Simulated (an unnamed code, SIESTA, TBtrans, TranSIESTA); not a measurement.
**Pt(111) with the stacking steps - - -: electron transport**

A study of how the conductance of Pt(111) with the stacking steps - - - changes with the level of theory. The current runs along the third cell vector; the first and last atoms are layers of the leads.

Program: SIESTA 5.4.2, TranSIESTA 5.4.2, TBtrans 5.4.2 and the unnamed code. Level of theory: PBE, numerical atomic orbitals (DZP), PseudoDojo norm-conserving files converted to PSML; other levels are named step by step, in the first sound run; inputs show where later runs differ. Results are calculated unless marked as measured.

## 1. The starting structure

The cell holds 15 atoms: 15 Pt. Cell: a = 2.807 Å, b = 2.807 Å, c = 34.381 Å, α = 90.0°, β = 90.0°, γ = 60.0°. Regions: left electrode layer, 3 atoms (3 Pt); scattering region, 9 atoms (9 Pt); right electrode layer, 3 atoms (3 Pt). The structure's axis is c.

As a file:

```xyz
15
Lattice="2.8072 0.0000 0.0000 1.4036 2.4311 0.0000 0.0000 0.0000 34.3812" Properties=species:S:1:pos:R:3 pbc="T T T"
Pt    0.0000    0.0000    1.1460
Pt    1.4036    0.8104    3.4381
Pt    2.8072    1.6207    5.7302
Pt    0.0000    0.0000    8.0223
Pt    1.4036    0.8104   10.3144
Pt    2.8072    1.6207   12.6064
Pt    1.4036    0.8104   14.8985
Pt    0.0000    0.0000   17.1906
Pt    2.8072    1.6207   19.4827
Pt    0.0000    0.0000   21.7748
Pt    1.4036    0.8104   24.0668
Pt    2.8072    1.6207   26.3589
Pt    0.0000    0.0000   28.6510
Pt    1.4036    0.8104   30.9431
Pt    2.8072    1.6207   33.2352
```

## 2. One principal layer of the lead

First the electrode alone: a periodic run of one principal layer, saved for the self-energies. Its Fermi level is the reference for all that follows.

The input, ELEC.fdf:

```
SystemLabel ELEC
NumberOfAtoms 3
NumberOfSpecies 1
%block ChemicalSpeciesLabel
  1 78 Pt
%endblock ChemicalSpeciesLabel
LatticeConstant 1.0 Ang
%block LatticeVectors
  2.807214 0.000000 0.000000
  1.403607 2.431119 0.000000
  0.000000 0.000000 6.876242
%endblock LatticeVectors
AtomicCoordinatesFormat Ang
%block AtomicCoordinatesAndAtomicSpecies
  0.000000 0.000000 1.146040 1
  1.403607 0.810373 3.438121 1
  2.807214 1.620746 5.730201 1
%endblock AtomicCoordinatesAndAtomicSpecies
XC.Functional GGA
XC.Authors PBE
PAO.BasisSize DZP
PAO.EnergyShift 0.01 Ry
PAO.SplitNorm 0.15
Mesh.Cutoff 300 Ry
ElectronicTemperature 300 K
Spin non-polarized
MaxSCFIterations 200
SCF.MustConverge true
SCF.DM.Tolerance 0.0001
SCF.H.Tolerance 0.001 eV
SCF.Mixer.Method Pulay
SCF.Mixer.Weight 0.05
SCF.Mixer.History 10
WriteMullikenPop 1
%block kgrid.MonkhorstPack
  10 0 0 0.0
  0 10 0 0.0
  0 0 14 0.0
%endblock kgrid.MonkhorstPack
Diag.ParallelOverK true
TS.HS.Save true
TS.DE.Save true
```

The run is started by

```bash
OMP_NUM_THREADS=1 mpirun -n 4 siesta ELEC.fdf > dzp.lead.out
```

The program printed:

```text
[set-up: chosen lines alone; mixer, timer, moment and ruler lines and repeats of a warning are left out throughout]
                           *  WELCOME TO SIESTA  *
reinit: Reading from file ELEC.fdf
reinit: System Label: ELEC
Semicore shell(s) with  8 electrons included in the valence for Pt
%block PAO.Basis                 # Define Basis set
# WARNING: This information might be incomplete!
Pt                    5                    # Species label, number of l-shells
 n=5   0   1                         # n, l, Nzeta
   2.496
   1.000
 n=6   0   2                         # n, l, Nzeta
   6.393      4.658
   1.000      1.000
 n=5   1   1                         # n, l, Nzeta
   2.949
   1.000
 n=6   1   1                         # n, l, Nzeta
   6.393
   1.000
 n=5   2   2                         # n, l, Nzeta
   4.859      3.270
   1.000      1.000
%endblock PAO.Basis
siesta: System type = bulk
initatomlists: Number of atoms, orbitals, and projectors:      3    57    96
redata: Spin configuration                          = none
redata: Mesh Cutoff                                 =   300.0000 Ry
redata: Max. number of SCF Iter                     =      200
Total number of electrons:    54.000000
siesta: k-grid: Number of k-points = 760
Attempting to read DM from file... Failed...
InitMesh: MESH = 30 x 30 x 72 = 64800
InitMesh: Mesh cutoff (required, used) =   300.000   303.015 Ry
[...]
iscf     Eharris(eV)        E_KS(eV)     FreeEng(eV)     dDmax    Ef(eV) dHmax(eV)
   scf:    1   -10639.025993   -10650.736373   -10650.747019  1.023445  0.455549  9.499371
   scf:    2   -10653.330022   -10652.052214   -10652.062899  0.077589  0.201280  8.519301
   scf:    3   -10659.811767   -10657.428027   -10657.440196  0.589295 -2.031822  0.131422
   scf:    4   -10657.430746   -10657.431464   -10657.443515  0.017671 -1.957826  0.176178
   scf:    5   -10657.433207   -10657.432494   -10657.444636  0.011340 -2.027985  0.036030
   scf:    6   -10657.432469   -10657.432482   -10657.444622  0.000688 -2.023915  0.042425
   scf:    7   -10657.432508   -10657.432509   -10657.444699  0.002559 -2.039741  0.004994
   scf:    8   -10657.432510   -10657.432510   -10657.444699  0.000017 -2.039779  0.004961
   scf:    9   -10657.432507   -10657.432509   -10657.444700  0.000347 -2.042224  0.000069
mix: Pulay -- inversion failed, > SVD [rank/size] 4 / 8
   scf:   10   -10657.432509   -10657.432509   -10657.444700  0.000005 -2.042193  0.000004
SCF Convergence by DM+H criterion
max |DM_out - DM_in|         :     0.0000048058
max |H_out - H_in|      (eV) :     0.0000035567
SCF cycle converged after 10 iterations
[...]
siesta: E_KS(eV) =           -10657.4325
[...]
Max    0.000008    constrained
[...]
siesta: Final energy (eV):
siesta:  Band Struct. =   -1751.852910
siesta:       Kinetic =    3038.155146
siesta:       Hartree =    1595.820461
siesta:         Edftu =       0.000000
siesta:       Eso     =       0.000000
siesta:    Ext. field =       0.000000
siesta:         Exch. =   -1821.012935
siesta:         Corr. =    -117.728332
siesta:     Bulk bias =       0.000000
siesta:   Exch.-corr. =   -1938.741267
siesta:  Ion-electron =   -6591.899805
siesta:       Ion-ion =   -6760.767043
siesta:       Ekinion =       0.000000
siesta: D3 dispersion =       0.000000
siesta:         Total =  -10657.432509
siesta:         Fermi =      -2.042193
[...]
WARNING: BASIS_ENTHALPY and BASIS_HARRIS_ENTHALPY files are deprecated. They will be removed in future releases.
[...]
Mulliken Atomic Populations:
Atom #   charge [q] valence [e]  Species
     1     0.000000   18.000000  Pt
     2    -0.000000   18.000000  Pt
     3     0.000000   18.000000  Pt
--------------------
 Total    -0.000000
[...]
Job completed
Job completed
```

It took 7.7 s on 4 MPI ranks of AMD EPYC 9R14 (Zen 4), shared host; peak memory 0.68 GiB.

Numbers from this step:

```
free energy                                    : -10657.4447 eV
Fermi energy                                   : -2.042 eV
orbitals                                       : 57
largest coupling past the next principal layer : 0 eV
```

SIESTA lists orbital radii in bohr. The longest on the lead's atoms, 6.39 bohr, is 3.38 Å, so two such orbitals overlap up to 6.77 Å; the nearest atoms of layers two apart are 9.31 Å apart. The projectors of the pseudopotentials let the Hamiltonian reach a little farther than the overlap.

The open system couples each principal layer to its neighbours alone. The stored Hamiltonian has no element past the next layer.

## 3. The junction at zero bias, case PBE, DZP

This step: PBE, numerical atomic orbitals (DZP), PseudoDojo norm-conserving files converted to PSML; open system by non-equilibrium Green functions (TranSIESTA 5.4.2).

The scattering region is made self-consistent with the leads attached; the density comes from a contour in the complex plane, and the charge is free to flow in or out.

The input, DEV.fdf:

```
SystemLabel DEV
NumberOfAtoms 15
NumberOfSpecies 1
%block ChemicalSpeciesLabel
  1 78 Pt
%endblock ChemicalSpeciesLabel
LatticeConstant 1.0 Ang
%block LatticeVectors
  2.807214 0.000000 0.000000
  1.403607 2.431119 0.000000
  0.000000 0.000000 34.381209
%endblock LatticeVectors
AtomicCoordinatesFormat Ang
%block AtomicCoordinatesAndAtomicSpecies
  0.000000 0.000000 1.146040 1
  1.403607 0.810373 3.438121 1
  2.807214 1.620746 5.730201 1
  0.000000 0.000000 8.022282 1
  1.403607 0.810373 10.314363 1
  2.807214 1.620746 12.606443 1
  1.403607 0.810373 14.898524 1
  0.000000 0.000000 17.190604 1
  2.807214 1.620746 19.482685 1
  0.000000 0.000000 21.774765 1
  1.403607 0.810373 24.066846 1
  2.807214 1.620746 26.358927 1
  0.000000 0.000000 28.651007 1
  1.403607 0.810373 30.943088 1
  2.807214 1.620746 33.235168 1
%endblock AtomicCoordinatesAndAtomicSpecies
XC.Functional GGA
XC.Authors PBE
PAO.BasisSize DZP
PAO.EnergyShift 0.01 Ry
PAO.SplitNorm 0.15
Mesh.Cutoff 300 Ry
ElectronicTemperature 300 K
Spin non-polarized
MaxSCFIterations 200
SCF.MustConverge true
SCF.DM.Tolerance 0.002
SCF.H.Tolerance 0.03 eV
TS.SCF.DM.Tolerance 0.0001
TS.SCF.H.Tolerance 2.205e-04 Ry
SCF.Mixer.Method Pulay
SCF.Mixer.Weight 0.05
SCF.Mixer.History 10
WriteMullikenPop 1
%block kgrid.MonkhorstPack
  10 0 0 0.0
  0 10 0 0.0
  0 0 2 0.0
%endblock kgrid.MonkhorstPack
%block TS.Elecs
  Left
  Right
%endblock TS.Elecs
%block TS.Elec.Left
  HS ELEC.TSHS
  DM-init bulk
  chemical-potential Left
  semi-inf-direction -A3
  electrode-position 1
  bulk true
  Eta 0.0001 eV
  Out-of-core true
  tbt.Out-of-core false
%endblock TS.Elec.Left
%block TS.Elec.Right
  HS ELEC.TSHS
  DM-init bulk
  chemical-potential Right
  semi-inf-direction +A3
  electrode-position end -1
  bulk true
  Eta 0.0001 eV
  Out-of-core true
  tbt.Out-of-core false
%endblock TS.Elec.Right
%block TS.ChemPots
  Left
  Right
%endblock TS.ChemPots
%block TS.ChemPot.Left
  mu V/2
  contour.eq
    begin
      C-Left
      T-Left
    end
%endblock TS.ChemPot.Left
%block TS.Contour.C-Left
  part circle
  from -120.0 eV + V/2 to -10 kT + V/2
  points 40
  method g-legendre
%endblock TS.Contour.C-Left
%block TS.Contour.T-Left
  part tail
  from prev to inf
  points 10
  method g-fermi
%endblock TS.Contour.T-Left
%block TS.ChemPot.Right
  mu -V/2
  contour.eq
    begin
      C-Right
      T-Right
    end
%endblock TS.ChemPot.Right
%block TS.Contour.C-Right
  part circle
  from -120.0 eV - V/2 to -10 kT - V/2
  points 40
  method g-legendre
%endblock TS.Contour.C-Right
%block TS.Contour.T-Right
  part tail
  from prev to inf
  points 10
  method g-fermi
%endblock TS.Contour.T-Right
TS.Elecs.Neglect.Principal true
TS.Contours.Eq.Pole 2.5 eV
%block TS.Contours.nEq
  neq
%endblock TS.Contours.nEq
%block TS.Contour.nEq.neq
  part line
  from -|V|/2 - 5 kT to |V|/2 + 5 kT
  delta 0.02 eV
  method mid-rule
%endblock TS.Contour.nEq.neq
Diag.ParallelOverK true
SaveElectrostaticPotential true
DM.UseSaveDM true
SolutionMethod transiesta
TS.Voltage 0 eV
TS.SCF.dQ.Converge false
TS.Contours.nEq.Eta 0.005 eV
```

The run is started by

```bash
OMP_NUM_THREADS=1 mpirun -n 4 siesta DEV.fdf > dzp.scf0.out
```

The program printed:

```text
[set-up: chosen lines alone; mixer, timer, moment and ruler lines and repeats of a warning are left out throughout]
                           *  WELCOME TO SIESTA  *
reinit: Reading from file DEV.fdf
reinit: System Label: DEV
Semicore shell(s) with  8 electrons included in the valence for Pt
# WARNING: This information might be incomplete!
siesta: System type = bulk
initatomlists: Number of atoms, orbitals, and projectors:     15   285   480
redata: Spin configuration                          = none
redata: Mesh Cutoff                                 =   300.0000 Ry
redata: Max. number of SCF Iter                     =      200
Total number of electrons:   270.000000
siesta: k-grid: Number of k-points = 116
Electrode: Left has very few k-points in the semi-infinite direction, at least 20 is recommended.
ts: Voltage                                         =    0.0000 Volts
ts: Electronic temperature                          =  300.000000 K
ts: Solution method                                 =    BTD
ts:           >> Electrodes <<
ts: >> Left
ts:   Semi-infinite direction for electrode         = negative wrt. E3
ts:   Chemical shift                                =    0.000000 eV
ts:   Electronic temperature                        =  300.000000 K
ts:   Bulk H, S in electrode region                 =    T
ts: >> Right
ts:   Semi-infinite direction for electrode         = positive wrt. E3
ts:   Chemical shift                                =    0.000000 eV
ts:   Electronic temperature                        =  300.000000 K
ts:   Bulk H, S in electrode region                 =    T
ts:            >> Residual contour <<
ts:    Number of poles                              =   16
ts:          >> Equilibrium contour <<
 Left principal cell is perfect!
 Right principal cell is perfect!
Attempting to read DM, EDM from TSDE file... Failed...
Attempting to read DM from file... Failed...
transiesta: Initialization run using siesta
InitMesh: MESH = 30 x 30 x 360 = 324000
InitMesh: Mesh cutoff (required, used) =   300.000   303.015 Ry
[...]
iscf     Eharris(eV)        E_KS(eV)     FreeEng(eV)     dDmax    Ef(eV) dHmax(eV)
   scf:    1   -53195.292753   -53253.684030   -53253.737469  1.023937  0.457456 14.970286
   scf:    2   -53200.738105   -53238.752670   -53238.811212  0.106974  0.002880 83.807869
   scf:    3   -52714.860761   -53115.728630   -53115.786303  0.179353  0.229450237.222429
   scf:    4   -53294.482562   -53275.392546   -53275.453777  0.379073 -1.825935 36.404009
   scf:    5   -53285.984766   -53284.876273   -53284.939641  0.167700 -2.880363 26.999046
   scf:    6   -53286.652024   -53286.439185   -53286.506199  0.061986 -3.256213 12.004028
   scf:    7   -53286.868809   -53286.933716   -53287.000120  0.017689 -3.191714  5.287103
   scf:    8   -53287.041224   -53287.037622   -53287.104036  0.002306 -3.194772  1.555799
   scf:    9   -53287.042458   -53287.040784   -53287.107279  0.001023 -3.202916  1.573853
   scf:   10   -53287.047502   -53287.045561   -53287.112172  0.002606 -3.216444  1.357010
   scf:   11   -53287.047374   -53287.047050   -53287.113763  0.001608 -3.230206  1.238296
   scf:   12   -53287.052571   -53287.052211   -53287.119146  0.002961 -3.268484  0.206818
   scf:   13   -53287.052133   -53287.052408   -53287.119452  0.001812 -3.289264  0.301336
   scf:   14   -53287.052459   -53287.052489   -53287.119589  0.000737 -3.299417  0.123002
   scf:   15   -53287.052583   -53287.052542   -53287.119636  0.000264 -3.300302  0.096138
   scf:   16   -53287.052675   -53287.052611   -53287.119689  0.000317 -3.300729  0.072550
   scf:   17   -53287.052715   -53287.052670   -53287.119740  0.000464 -3.304976  0.013222
SCF Convergence by DM+H criterion
max |DM_out - DM_in|         :     0.0004643539
max |H_out - H_in|      (eV) :     0.0132216713
SCF cycle converged after 17 iterations
[...]
*  WELCOME TO TRANSIESTA  *
[...]
transiesta: Initializing bulk DM in electrodes.
[...]
transiesta: Charge distribution, target =    270.00000
Total charge                  [Q]  :    269.99989
Device                        [D]  :    161.52259
Left                          [E1] :    53.52241
Left                 / device [C1] :     0.47788
Right                         [E2] :    53.52241
Right                / device [C2] :     0.47701
Other                         [O]  :      0.47759
Excess charge                [dQ]  : -1.09703E-04
ts-q:         D        E1        C1        E2        C2         dQ
ts-q:   161.599    53.522     0.485    53.522     0.472  0.783E-01
[...]
iscf     Eharris(eV)        E_KS(eV)     FreeEng(eV)     dDmax    Ef(eV) dHmax(eV)
ts-scf:    1   -60648.890085   -60648.951777   -60648.951777  0.003887 -3.304976  4.516611
ts-q:   158.655    53.522     0.149    53.522     0.493 -0.318E+01
ts-scf:    2   -60100.208054   -60548.657744   -60548.657744  0.171029 -3.304976165.807672
ts-q:   161.550    53.522     0.469    53.522     0.500  0.416E-01
ts-scf:    3   -60664.001229   -60649.074989   -60649.074989  0.162744 -3.304976  4.048540
ts-q:   161.498    53.522     0.482    53.522     0.485 -0.133E-01
ts-scf:    4   -60648.389874   -60648.935476   -60648.935476  0.007638 -3.304976  3.914892
ts-q:   161.520    53.522     0.484    53.522     0.479  0.586E-02
ts-scf:    5   -60649.013951   -60649.004743   -60649.004743  0.005550 -3.304976  0.651211
ts-q:   161.521    53.522     0.479    53.522     0.476 -0.484E-03
ts-scf:    6   -60648.657150   -60648.837221   -60648.837221  0.002294 -3.304976  0.379905
ts-q:   161.523    53.522     0.479    53.522     0.477  0.201E-02
ts-scf:    7   -60648.879824   -60648.857408   -60648.857408  0.000575 -3.304976  0.131308
ts-q:   161.523    53.522     0.478    53.522     0.477  0.401E-03
ts-scf:    8   -60648.820510   -60648.839985   -60648.839985  0.000399 -3.304976  0.066950
ts-q:   161.522    53.522     0.478    53.522     0.477 -0.330E-03
ts-scf:    9   -60648.825319   -60648.833118   -60648.833118  0.000177 -3.304976  0.043791
ts-q:   161.522    53.522     0.478    53.522     0.477  0.365E-04
ts-scf:   10   -60648.864669   -60648.848667   -60648.848667  0.000174 -3.304976  0.039278
ts-q:   161.522    53.522     0.478    53.522     0.478 -0.735E-04
ts-scf:   11   -60648.917075   -60648.882956   -60648.882956  0.000585 -3.304976  0.021925
ts-q:   161.522    53.522     0.478    53.522     0.478  0.134E-03
ts-scf:   12   -60648.913414   -60648.898055   -60648.898055  0.000140 -3.304976  0.011692
ts-q:   161.522    53.522     0.478    53.522     0.478  0.135E-03
ts-scf:   13   -60648.893602   -60648.895828   -60648.895828  0.000120 -3.304976  0.006618
ts-q:   161.522    53.522     0.478    53.522     0.478 -0.852E-05
ts-scf:   14   -60648.907370   -60648.901690   -60648.901690  0.000079 -3.304976  0.006781
ts-q:   161.522    53.522     0.478    53.522     0.477 -0.499E-04
ts-scf:   15   -60648.894248   -60648.897995   -60648.897995  0.000131 -3.304976  0.003281
ts-q:   161.522    53.522     0.478    53.522     0.477 -0.818E-04
ts-scf:   16   -60648.892202   -60648.895119   -60648.895119  0.000028 -3.304976  0.001644
SCF Convergence by DM+H criterion
max |DM_out - DM_in|         :     0.0000276384
max |H_out - H_in|      (eV) :     0.0016435047
     Q(TS) - Q(dev)          :    -0.0000818228
SCF cycle converged after 16 iterations
[...]
siesta: E_KS(eV) =           -53287.0737
[...]
Max    0.254874    constrained
[...]
Max    0.156884    constrained
[...]
transiesta: Charge distribution, target =    270.00000
Total charge                  [Q]  :    269.99992
Device                        [D]  :    161.52181
Left                          [E1] :    53.52241
Left                 / device [C1] :     0.47825
Right                         [E2] :    53.52241
Right                / device [C2] :     0.47745
Other                         [O]  :      0.47759
Excess charge                [dQ]  : -8.18228E-05
[...]
siesta: Final energy (eV):
siesta:  Band Struct. =   -9099.758230
siesta:       Kinetic =   15191.464907
siesta:       Hartree =    7638.756864
siesta:         Edftu =       0.000000
siesta:       Eso     =       0.000000
siesta:    Ext. field =       0.000000
siesta:         Exch. =   -9105.158012
siesta:         Corr. =    -588.642695
siesta:     Bulk bias =       0.000000
siesta:   Exch.-corr. =   -9693.800707
siesta:  Ion-electron =  -32619.872197
siesta:       Ion-ion =  -33803.622539
siesta:       Ekinion =       0.000000
siesta: D3 dispersion =       0.000000
siesta:         Total =  -53287.073672
ts:         E-dN  =       0.000000
ts:     Band Stru =   -5461.454748
ts:       Kinetic =    9122.234325
ts:      Ion-elec =  -33912.463062
ts:         Total =  -60648.895119
siesta:         Fermi =      -3.304976
siesta: Atomic forces (eV/Ang):
siesta:      1   -0.000000   -0.000000    0.000005
siesta:      2    0.000000    0.000000    0.003125
siesta:      3   -0.000005   -0.000003    0.254543
siesta:      4   -0.000001   -0.000001   -0.004435
siesta:      5    0.000001    0.000001   -0.151119
siesta:      6    0.000001    0.000001    0.002959
siesta:      7    0.000004    0.000002    0.156690
siesta:      8   -0.000004   -0.000002   -0.156884
siesta:      9   -0.000000   -0.000001   -0.003102
siesta:     10   -0.000002   -0.000001    0.150791
siesta:     11    0.000002    0.000001   -0.016027
siesta:     12   -0.000000   -0.000000    0.023214
siesta:     13    0.000004    0.000002   -0.254874
siesta:     14   -0.000000    0.000000   -0.004966
siesta:     15   -0.000000   -0.000000    0.000075
siesta: ----------------------------------------
siesta:    Tot    0.000000   -0.000000   -0.000006
[...]
WARNING: BASIS_ENTHALPY and BASIS_HARRIS_ENTHALPY files are deprecated. They will be removed in future releases.
[...]
Mulliken Atomic Populations:
Atom #   charge [q] valence [e]  Species
     1     0.000000   18.000000  Pt
     2     0.000008   17.999992  Pt
     3    -0.000338   18.000338  Pt
     4     0.000318   17.999682  Pt
     5     0.005932   17.994068  Pt
     6    -0.011555   18.011555  Pt
     7     0.005659   17.994341  Pt
     8     0.005667   17.994333  Pt
     9    -0.011534   18.011534  Pt
    10     0.005948   17.994052  Pt
    11    -0.000107   18.000107  Pt
    12     0.000011   17.999989  Pt
    13     0.000074   17.999926  Pt
    14    -0.000000   18.000000  Pt
    15     0.000000   18.000000  Pt
--------------------
 Total     0.000082
[...]
Job completed
Job completed
```

Wall time 84 s (4 MPI ranks); peak memory 0.93 GiB.

Numbers from this step:

```yaml
orbitals: 285
excess_charge_of_the_open_region: -8.18e-5 e
```

The open region is not held to a fixed charge; it ends 8.2e-5 electron under neutrality, which is small.

[end of part 1 of 5]

[Logs are printed without paths, hosts, clocks, repeated set-up lines and the standing remarks that a program may print on its own settings, such as how far it seeks lower states.]

[Hosts, paths, dates, database ids (printed as entryN), source tags and the programs' standing remarks are cut or masked in the printed files.]

[The hand estimate by Mott's formula is printed only where it lies within 25 % of the full integral.]
